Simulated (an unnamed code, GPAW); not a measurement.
**A Sn chain with a Se atom on top of one atom: relaxation, then transmission at several levels**

How well does a Sn chain with a Se atom on top of one atom conduct once its atoms have relaxed, and how much do cheaper levels lose?

Main program and level: GPAW 26.7.0 and the unnamed code; unnamed-code plane waves; relaxation of the junction with the lead ends held, in the first sound run; inputs show where later runs differ.

## Step 1: The structure

The cell holds 14 atoms: 13 Sn and 1 Se. Cell: a = 9.000 Å, b = 9.000 Å, c = 35.750 Å, α = 90.0°, β = 90.0°, γ = 90.0°. Regions: left lead, 6 atoms (6 Sn); channel, 2 atoms (1 Sn and 1 Se); right lead, 6 atoms (6 Sn). Vacuum lies along a and b. The structure is stacked along c, and the current runs across the ab planes.

## Step 2: Relaxation

Transmission follows bond lengths closely, so the atoms between the held lead ends are relaxed first, from a slightly shaken start that lets symmetry break.

The input, input.yaml:

```yaml
crystal:
  lattice:
    - [9.0, 0.0, 0.0]
    - [0.0, 9.0, 0.0]
    - [0.0, 0.0, 35.75]
  atoms:
    - { symbol: Sn, position: [0.5, 0.5, 0.0384615385] }
    - { symbol: Sn, position: [0.5, 0.5, 0.1153846154] }
    - { symbol: Sn, position: [0.5, 0.5, 0.1923076923] }
    - { symbol: Sn, position: [0.5, 0.5, 0.2692307692] }
    - { symbol: Sn, position: [0.5023183992, 0.4967350861, 0.3448334347] }
    - { symbol: Sn, position: [0.4902500981, 0.4988225595, 0.4241238655] }
    - { symbol: Sn, position: [0.5001102421, 0.5017061468, 0.5008586614] }
    - { symbol: Se, position: [0.7606039578, 0.5088409557, 0.4992641329] }
    - { symbol: Sn, position: [0.5012451769, 0.5091319361, 0.5768272008] }
    - { symbol: Sn, position: [0.5003809817, 0.4982937349, 0.6541268754] }
    - { symbol: Sn, position: [0.5, 0.5, 0.7307692308] }
    - { symbol: Sn, position: [0.5, 0.5, 0.8076923077] }
    - { symbol: Sn, position: [0.5, 0.5, 0.8846153846] }
    - { symbol: Sn, position: [0.5, 0.5, 0.9615384615] }
kpoints:
  mp_grid: { grid: [1, 1, 2] }
hamiltonian:
  xc: pbe
scf:
  occupations: { method: fermi_dirac, width: 0.1 }
relax:
  f_tol: 0.03
  max_steps: 80
  constraints: [{ sites: [0, 1, 2, 3, 10, 11, 12, 13] }]
```

The run is started by

```bash
dft run input.yaml --threads 4 --pin off --max-ram 8192MiB --backend cpu --events-out ev --progress --plain --runs-dir out
```

Numbers of over 12 decimals in the logs are rounded to 6 here.

The program printed:

```text
Engine: dft, aarch64-unknown-linux-gnu
Pseudopotentials: kind: paw
Pseudopotential: Sn, paw, valence charge 14, recommended cutoff 420 eV (normal), Sn.paw
Pseudopotential: Se, paw, valence charge 16, recommended cutoff 420 eV (normal), Se.paw
Functional definition: PBE
  parameter kappa = 0.804
  parameter beta = 0.066725
  exchange = pbe_x(kappa = kappa, mu = beta*pi^2/3)
  correlation = pbe_c(beta = beta)
Crystal: 14 atoms, lattice volume = 2895.750 Å³
Basis set: ecut = 420 eV, 56539 PW (Γ), exchange–correlation on 128×128×480 points (8 copies of the dense FFT grid, shifted against one another)
Bands: 119, of which v1, the nominal top of the filled ones, is band 99 counted from 1 (98 counted from 0)
Symmetry: 1 space group operations
Space group: P1 (ITA 1), of the structure as read, at distance tolerance 1.4e-4 Å
k-points: 2
Non-local potential: Sn, projectors of the file, l = 0: 2, l = 1: 2, l = 2: 2, l = 3: 2
Non-local potential: Se, projectors of the file, l = 0: 2, l = 1: 2, l = 2: 3, l = 3: 1
PAW form: soft (Blöchl's): semilocal exchange-correlation on the pseudo side does not see the compensation charge
PAW one-centre angular grid: Sn, 590 points (default); XC on 64 Gauss nodes
PAW one-centre angular grid: Se, 590 points (default); XC on 64 Gauss nodes
Initial density: superposition of atomic densities (neutral atoms: chi_scale 0, normalization atom), corrected by the library's trained network
Initial wavefunctions: pseudopotential atomic-orbital guess
Functional: x = pbe(κ = 0.804, μ = 0.219515), c = pbe(β = 0.066725)
SCF iter   1: F=—  HF=-83766.977990 eV  |F-HF|=—  |Δ(HF+E_count)|=         —  Δρ=1.85e-3  dr2=1.07e0  ethr=1.77e-3  ⟨swp⟩=6.5  Hψ=991  notcnv=0
preconditioner: auto → LDOS  [metal: Δε(μ)=0.096 eV  Ē_g=5.275 eV  σ=0.100 eV  W_gap=0.23  n_scr=278 (ndim 8)  ℏωp=5.2 eV  f_vac=0.715  D(μ)=17.19/eV (n_scr^D=58)  β→1.0]
SCF iter   2: F=—  HF=-83766.914700 eV  |F-HF|=—  |Δ(HF+E_count)|=   6.33e-2  Δρ=8.81e-4  dr2=4.65e-2  ethr=5.42e-4  ⟨swp⟩=4.0  Hψ=367  notcnv=0
SCF iter   3: F=—  HF=-83766.914539 eV  |F-HF|=—  |Δ(HF+E_count)|=   1.61e-4  Δρ=4.51e-4  dr2=1.97e-2  ethr=2.35e-5  ⟨swp⟩=2.0  Hψ=475  notcnv=0
SCF iter   4: F=—  HF=-83766.912066 eV  |F-HF|=—  |Δ(HF+E_count)|=   2.47e-3  Δρ=1.16e-4  dr2=2.03e-3  ethr=9.94e-6  ⟨swp⟩=2.0  Hψ=405  notcnv=0
SCF iter   5: F=—  HF=-83766.912034 eV  |F-HF|=—  |Δ(HF+E_count)|=   3.23e-5  Δρ=3.57e-5  dr2=1.23e-4  ethr=1.02e-6  ⟨swp⟩=2.0  Hψ=259  notcnv=0
SCF iter   6: F=-83766.912041 eV  HF=-83766.912050 eV  |F-HF|=9.07e-6  |Δ(HF+E_count)|=   1.57e-5  Δρ=1.62e-5  dr2=1.47e-5  ethr=1.14e-8  ⟨swp⟩=4.0  Hψ=973  notcnv=0
SCF 1 converged in 6 iterations: F = -83766.912041 eV  dr2 = 1.47e-5
  greatest PAW one-centre occupation: 1.000 electrons in one spin orbital (limit 2), on the Se atom at site 7 (counted from 0), in its partial waves of l = 2
relax step   1: F+E_penalty+E_count = -83766.91204065 eV  Δ(F+E_penalty+E_count) = +0.000e0 eV  max|allowed force component| = 2.206e0 eV/Å  Δτ_max = 0.0000 Å  (6 SCF iters, dr2 threshold 2.25e-5 eV, accepted)
Initial density: handed on by an earlier stage of this run
Initial wavefunctions: those handed on with the density
iter 1 solved again at ethr=1.77e-4 eV; its pass at ethr=3.10e-3 eV (dr2=3.50e-1 eV) is discarded
SCF iter   1: F=—  HF=-83767.380128 eV  |F-HF|=—  |Δ(HF+E_count)|=         —  Δρ=1.87e-3  dr2=3.58e-1  ethr=1.77e-4  ⟨swp⟩=1.5  Hψ=845  notcnv=0
preconditioner: auto → LDOS  [metal: Δε(μ)=0.097 eV  Ē_g=5.304 eV  σ=0.100 eV  W_gap=0.24  n_scr=278 (ndim 8)  ℏωp=5.2 eV  f_vac=0.705  D(μ)=15.63/eV (n_scr^D=42)  β→1.0]
SCF iter   2: F=—  HF=-83767.347864 eV  |F-HF|=—  |Δ(HF+E_count)|=   3.23e-2  Δρ=6.74e-4  dr2=4.27e-2  ethr=1.77e-4  ⟨swp⟩=2.0  Hψ=304  notcnv=0
SCF iter   3: F=—  HF=-83767.346813 eV  |F-HF|=—  |Δ(HF+E_count)|=   1.05e-3  Δρ=3.78e-4  dr2=8.33e-3  ethr=2.16e-5  ⟨swp⟩=2.0  Hψ=428  notcnv=0
SCF iter   4: F=—  HF=-83767.345004 eV  |F-HF|=—  |Δ(HF+E_count)|=   1.81e-3  Δρ=7.52e-5  dr2=3.09e-4  ethr=4.21e-6  ⟨swp⟩=2.0  Hψ=424  notcnv=0
SCF iter   5: F=-83767.344999 eV  HF=-83767.345047 eV  |F-HF|=4.73e-5  |Δ(HF+E_count)|=   4.22e-5  Δρ=3.38e-5  dr2=6.84e-5  ethr=5.05e-8  ⟨swp⟩=4.0  Hψ=988  notcnv=0
SCF 2 converged in 5 iterations: F = -83767.344999 eV  dr2 = 6.84e-5
relax step   2: F+E_penalty+E_count = -83767.34499935 eV  Δ(F+E_penalty+E_count) = -4.330e-1 eV  max|allowed force component| = 4.911e-1 eV/Å  Δτ_max = 0.1948 Å  (5 SCF iters, dr2 threshold 1.00e-4 eV, accepted)
SCF iter   1: F=—  HF=-83767.650309 eV  |F-HF|=—  |Δ(HF+E_count)|=         —  Δρ=1.60e-3  dr2=2.04e-1  ethr=2.33e-3  ⟨swp⟩=7.0  Hψ=570  notcnv=0
preconditioner: auto → LDOS  [metal: Δε(μ)=0.095 eV  Ē_g=5.300 eV  σ=0.100 eV  W_gap=0.23  n_scr=278 (ndim 8)  ℏωp=5.2 eV  f_vac=0.705  D(μ)=15.04/eV (n_scr^D=38)  β→1.0]
SCF iter   2: F=—  HF=-83767.640633 eV  |F-HF|=—  |Δ(HF+E_count)|=   9.68e-3  Δρ=6.29e-4  dr2=2.35e-2  ethr=1.03e-4  ⟨swp⟩=2.0  Hψ=485  notcnv=0
SCF iter   3: F=—  HF=-83767.637828 eV  |F-HF|=—  |Δ(HF+E_count)|=   2.80e-3  Δρ=4.06e-4  dr2=9.15e-3  ethr=1.19e-5  ⟨swp⟩=3.0  Hψ=490  notcnv=0
SCF iter   4: F=—  HF=-83767.635534 eV  |F-HF|=—  |Δ(HF+E_count)|=   2.29e-3  Δρ=1.36e-4  dr2=1.04e-3  ethr=4.62e-6  ⟨swp⟩=2.0  Hψ=408  notcnv=0
SCF iter   5: F=—  HF=-83767.635310 eV  |F-HF|=—  |Δ(HF+E_count)|=   2.24e-4  Δρ=3.14e-5  dr2=5.61e-5  ethr=5.27e-7  ⟨swp⟩=2.0  Hψ=418  notcnv=0
SCF iter   6: F=-83767.635303 eV  HF=-83767.635304 eV  |F-HF|=1.54e-6  |Δ(HF+E_count)|=   6.23e-6  Δρ=7.46e-6  dr2=3.28e-6  ethr=7.61e-9  ⟨swp⟩=6.0  Hψ=882  notcnv=0
SCF 3 converged in 6 iterations: F = -83767.635303 eV  dr2 = 3.28e-6
relax step   3: F+E_penalty+E_count = -83767.63530263 eV  Δ(F+E_penalty+E_count) = -2.903e-1 eV  max|allowed force component| = 6.740e-1 eV/Å  Δτ_max = 0.2000 Å  (6 SCF iters, dr2 threshold 1.51e-5 eV, accepted)
[... from here on, the SCF cycles and remarks between the steps are left out ...]
relax step   4: F+E_penalty+E_count = -83767.93584538 eV  Δ(F+E_penalty+E_count) = -3.005e-1 eV  max|allowed force component| = 6.173e-1 eV/Å  Δτ_max = 0.1949 Å  (6 SCF iters, dr2 threshold 2.84e-5 eV, accepted)
relax step   5: F+E_penalty+E_count = -83768.13692004 eV  Δ(F+E_penalty+E_count) = -2.011e-1 eV  max|allowed force component| = 2.858e-1 eV/Å  Δτ_max = 0.1948 Å  (5 SCF iters, dr2 threshold 1.00e-4 eV, accepted)
relax step   6: F+E_penalty+E_count = -83768.19471175 eV  Δ(F+E_penalty+E_count) = -5.779e-2 eV  max|allowed force component| = 1.544e-1 eV/Å  Δτ_max = 0.2000 Å  (6 SCF iters, dr2 threshold 1.75e-5 eV, accepted)
relax step   7: F+E_penalty+E_count = -83768.24158391 eV  Δ(F+E_penalty+E_count) = -4.687e-2 eV  max|allowed force component| = 1.652e-1 eV/Å  Δτ_max = 0.1951 Å  (6 SCF iters, dr2 threshold 5.11e-6 eV, accepted)
relax step   8: F+E_penalty+E_count = -83768.29204170 eV  Δ(F+E_penalty+E_count) = -5.046e-2 eV  max|allowed force component| = 2.604e-1 eV/Å  Δτ_max = 0.1949 Å  (6 SCF iters, dr2 threshold 7.96e-6 eV, accepted)
relax step   9: F+E_penalty+E_count = -83768.34814679 eV  Δ(F+E_penalty+E_count) = -5.611e-2 eV  max|allowed force component| = 2.857e-1 eV/Å  Δτ_max = 0.1935 Å  (6 SCF iters, dr2 threshold 6.78e-5 eV, accepted)
relax step  10: F+E_penalty+E_count = -83768.42702769 eV  Δ(F+E_penalty+E_count) = -7.888e-2 eV  max|allowed force component| = 2.518e-1 eV/Å  Δτ_max = 0.1952 Å  (6 SCF iters, dr2 threshold 8.16e-5 eV, accepted)
relax step  11: F+E_penalty+E_count = -83768.48729239 eV  Δ(F+E_penalty+E_count) = -6.026e-2 eV  max|allowed force component| = 2.867e-1 eV/Å  Δτ_max = 0.1949 Å  (5 SCF iters, dr2 threshold 4.93e-5 eV, accepted)
relax step  12: F+E_penalty+E_count = -83768.53249332 eV  Δ(F+E_penalty+E_count) = -4.520e-2 eV  max|allowed force component| = 4.040e-1 eV/Å  Δτ_max = 0.1946 Å  (5 SCF iters, dr2 threshold 6.39e-5 eV, accepted)
relax step  13: F+E_penalty+E_count = -83768.59264383 eV  Δ(F+E_penalty+E_count) = -6.015e-2 eV  max|allowed force component| = 2.006e-1 eV/Å  Δτ_max = 0.2000 Å  (5 SCF iters, dr2 threshold 1.00e-4 eV, accepted)
relax step  14: F+E_penalty+E_count = -83768.62177401 eV  Δ(F+E_penalty+E_count) = -2.913e-2 eV  max|allowed force component| = 9.081e-2 eV/Å  Δτ_max = 0.1911 Å  (6 SCF iters, dr2 threshold 9.92e-6 eV, accepted)
relax step  15: F+E_penalty+E_count = -83768.63792247 eV  Δ(F+E_penalty+E_count) = -1.615e-2 eV  max|allowed force component| = 8.061e-2 eV/Å  Δτ_max = 0.1975 Å  (7 SCF iters, dr2 threshold 1.69e-6 eV, accepted)
relax step  16: F+E_penalty+E_count = -83768.65418967 eV  Δ(F+E_penalty+E_count) = -1.627e-2 eV  max|allowed force component| = 7.439e-2 eV/Å  Δτ_max = 0.1950 Å  (7 SCF iters, dr2 threshold 1.33e-6 eV, accepted)
relax step  17: F+E_penalty+E_count = -83768.66475378 eV  Δ(F+E_penalty+E_count) = -1.056e-2 eV  max|allowed force component| = 1.011e-1 eV/Å  Δτ_max = 0.1952 Å  (6 SCF iters, dr2 threshold 4.36e-6 eV, accepted)
relax step  18: F+E_penalty+E_count = -83768.66794474 eV  Δ(F+E_penalty+E_count) = -3.191e-3 eV  max|allowed force component| = 7.886e-2 eV/Å  Δτ_max = 0.0888 Å  (6 SCF iters, dr2 threshold 8.70e-6 eV, accepted)
relax step  19: F+E_penalty+E_count = -83768.66955223 eV  Δ(F+E_penalty+E_count) = -1.607e-3 eV  max|allowed force component| = 3.507e-2 eV/Å  Δτ_max = 0.0485 Å  (5 SCF iters, dr2 threshold 3.79e-6 eV, accepted)
relax step  20: F+E_penalty+E_count = -83768.67061718 eV  Δ(F+E_penalty+E_count) = -1.065e-3 eV  max|allowed force component| = 2.971e-2 eV/Å  Δτ_max = 0.0731 Å  (7 SCF iters, accepted)
relax step  21: F+E_penalty+E_count = -83768.67120297 eV  Δ(F+E_penalty+E_count) = -5.858e-4 eV  max|allowed force component| = 2.710e-2 eV/Å  Δτ_max = 0.0482 Å  (7 SCF iters, accepted)
SCF iter   1: F=—  HF=-83768.674155 eV  |F-HF|=—  |Δ(HF+E_count)|=         —  Δρ=7.73e-4  dr2=2.41e-2  ethr=1.03e-4  ⟨swp⟩=4.0  Hψ=658  notcnv=0
preconditioner: auto → LDOS  [metal: Δε(μ)=0.041 eV  Ē_g=5.257 eV  σ=0.100 eV  W_gap=0.10  n_scr=278 (ndim 8)  ℏωp=5.2 eV  f_vac=0.701  D(μ)=15.06/eV (n_scr^D=38)  β→1.0]
SCF iter   2: F=—  HF=-83768.673776 eV  |F-HF|=—  |Δ(HF+E_count)|=   3.79e-4  Δρ=4.26e-4  dr2=1.30e-2  ethr=1.21e-5  ⟨swp⟩=2.0  Hψ=462  notcnv=0
SCF iter   3: F=—  HF=-83768.671698 eV  |F-HF|=—  |Δ(HF+E_count)|=   2.08e-3  Δρ=1.25e-4  dr2=1.29e-3  ethr=6.59e-6  ⟨swp⟩=2.0  Hψ=425  notcnv=0
SCF iter   4: F=—  HF=-83768.671559 eV  |F-HF|=—  |Δ(HF+E_count)|=   1.39e-4  Δρ=3.64e-5  dr2=9.32e-5  ethr=6.52e-7  ⟨swp⟩=2.0  Hψ=425  notcnv=0
SCF iter   5: F=—  HF=-83768.671793 eV  |F-HF|=—  |Δ(HF+E_count)|=   2.34e-4  Δρ=1.49e-5  dr2=9.94e-6  ethr=4.71e-8  ⟨swp⟩=2.0  Hψ=437  notcnv=0
SCF iter   6: F=—  HF=-83768.671793 eV  |F-HF|=—  |Δ(HF+E_count)|=   7.56e-8  Δρ=3.73e-6  dr2=9.01e-7  ethr=5.02e-9  ⟨swp⟩=2.0  Hψ=426  notcnv=0
SCF iter   7: F=—  HF=-83768.671793 eV  |F-HF|=—  |Δ(HF+E_count)|=   3.17e-7  Δρ=1.52e-6  dr2=1.25e-7  ethr=4.55e-10  ⟨swp⟩=2.0  Hψ=438  notcnv=0
SCF iter   8: F=-83768.671793 eV  HF=-83768.671793 eV  |F-HF|=9.69e-9  |Δ(HF+E_count)|=   1.98e-8  Δρ=4.47e-7  dr2=1.78e-8  ethr=5.05e-11  ⟨swp⟩=5.0  Hψ=739  notcnv=0
SCF 22 converged in 8 iterations: F = -83768.671793 eV  dr2 = 1.78e-8
relax step  22: F+E_penalty+E_count = -83768.67179313 eV  Δ(F+E_penalty+E_count) = -5.902e-4 eV  max|allowed force component| = 1.260e-2 eV/Å  Δτ_max = 0.1064 Å  (8 SCF iters, accepted)
SCF converged after 8 iterations
Free energy (F): -83768.671793 eV
Harris-Foulkes:  -83768.671793 eV  (|F-HF|=9.69e-9)
Internal energy: -83768.177968 eV  (E = F + TS)
E sigma→0 (E₀):  -83768.424881 eV
Entropy (-TS):   -0.493825 eV (-35.273 meV/atom)
Fermi energy:    -2.434013 eV
--- Per-component energies (eV) ---
  E_band       = -3958.537413
  E_kinetic    = 2519.637091
  E_local      = -42853.630142  (includes V_loc(G=0)·N_el)
  E_nonlocal   = -1020.382085
  E_hartree    = 21541.015811
  E_xc         = -5059.042665
  E_vxc        = -1318.074453  (∫ρ·V_xc dr)
  E_paw        = -55663.126523  (= ΣΔE_a)
  E_vpaw       = -4368.119477  (= ΣTr[D̂ρ^β])
  E_aug_tail   = -0.000591  (compensation charges beyond the density's cutoff)
  E_ewald      = -3232.648865
  E_smearing   = -0.493825  (= −TS)
  E_closure    = 0.000000  (closes the sum)
  Σ components = -83768.671793   (vs F -83768.671793, Δ=0.00e0)
--- Forces (eV/Å), atoms counted from 1 ---
  atom   1  Sn    -0.00245332     0.00365187    -0.20637642
  atom   2  Sn     0.05349655    -0.01146419     0.14869990
  atom   3  Sn     0.01912371    -0.00368809     0.05562402
  atom   4  Sn    -0.08890995     0.01466201     0.50626627
  atom   5  Sn     0.00526357     0.00423618    -0.00394800
  atom   6  Sn     0.00387790    -0.00429150     0.00434971
  atom   7  Sn     0.00046677    -0.00700947    -0.01259540
  atom   8  Se    -0.00911877     0.00880200     0.00663641
  atom   9  Sn     0.00689286     0.00122293    -0.00103706
  atom  10  Sn    -0.00125538    -0.00519148     0.00715421
  atom  11  Sn     0.10965998    -0.02493727    -0.51237158
  atom  12  Sn    -0.01770709     0.00391286    -0.07080743
  atom  13  Sn    -0.11007237     0.03033045     0.04663498
  atom  14  Sn     0.03072595    -0.01023118     0.03173700
  max |Σ_I F_I| component: 3.34e-5 eV/Å
--- Relaxed structure (22 steps of the walk, 22 accepted, 0 SCFs on fresh bases) ---
  F+E_penalty+E_count = -83768.67179313 eV   max|allowed force component| = 1.260e-2 eV/Å
  atoms:
    - { symbol: Sn, position: [0.5, 0.5, 0.0384615385] }
    - { symbol: Sn, position: [0.5, 0.5, 0.1153846154] }
    - { symbol: Sn, position: [0.5, 0.5, 0.1923076923] }
    - { symbol: Sn, position: [0.5, 0.5, 0.2692307692] }
    - { symbol: Sn, position: [0.603103, 0.485642, 0.342223] }
    - { symbol: Sn, position: [0.410243, 0.513320, 0.410414] }
    - { symbol: Sn, position: [0.383025, 0.523061, 0.510777] }
    - { symbol: Se, position: [0.606152, 0.488604, 0.464404] }
    - { symbol: Sn, position: [0.517307, 0.501521, 0.586929] }
    - { symbol: Sn, position: [0.380338, 0.530475, 0.655509] }
    - { symbol: Sn, position: [0.5, 0.5, 0.7307692308] }
    - { symbol: Sn, position: [0.5, 0.5, 0.8076923077] }
    - { symbol: Sn, position: [0.5, 0.5, 0.8846153846] }
    - { symbol: Sn, position: [0.5, 0.5, 0.9615384615] }
```

The job ended after 3.5 min (4 threads of Arm Neoverse V1, shared host; peak memory 3.7 GiB; 14 min of CPU time).

Relaxation path:

```tsv
step	energy less that of the first step (eV)	largest force component (eV/Å)
1	0.0000	2.2055
2	-0.4330	0.4911
3	-0.7233	0.6740
4	-1.0238	0.6173
5	-1.2249	0.2858
6	-1.2827	0.1544
7	-1.3295	0.1652
8	-1.3800	0.2604
9	-1.4361	0.2857
10	-1.5150	0.2518
11	-1.5753	0.2867
12	-1.6205	0.4040
13	-1.6806	0.2006
14	-1.7097	0.0908
15	-1.7259	0.0806
16	-1.7421	0.0744
17	-1.7527	0.1011
18	-1.7559	0.0789
19	-1.7575	0.0351
20	-1.7586	0.0297
21	-1.7592	0.0271
22	-1.7598	0.0126
```

The atoms that moved most (Å):

```tsv
atom	dx	dy	dz	length
Se8	-1.390	-0.182	-1.246	1.876
Sn7	-1.054	0.192	0.355	1.128
Sn10	-1.080	0.290	0.049	1.120
Sn5	0.907	-0.100	-0.093	0.917
Sn6	-0.720	0.130	-0.490	0.881
Sn9	0.145	-0.069	0.361	0.395
```

Numbers from this step:

- free energy: -83768.6718 eV
- smearing term TS: 0.4938 eV
- symmetry operations: 1

The relaxation lowered the energy of the cell by 1.76 eV.

(Continued in part 2 of 4.)

[Logs are printed without paths, hosts, clocks, repeated set-up lines and the standing remarks that a program may print on its own settings, such as how far it seeks lower states.]

[Hosts, paths, dates, database ids (printed as entryN), source tags and the programs' standing remarks are cut or masked in the printed files.]
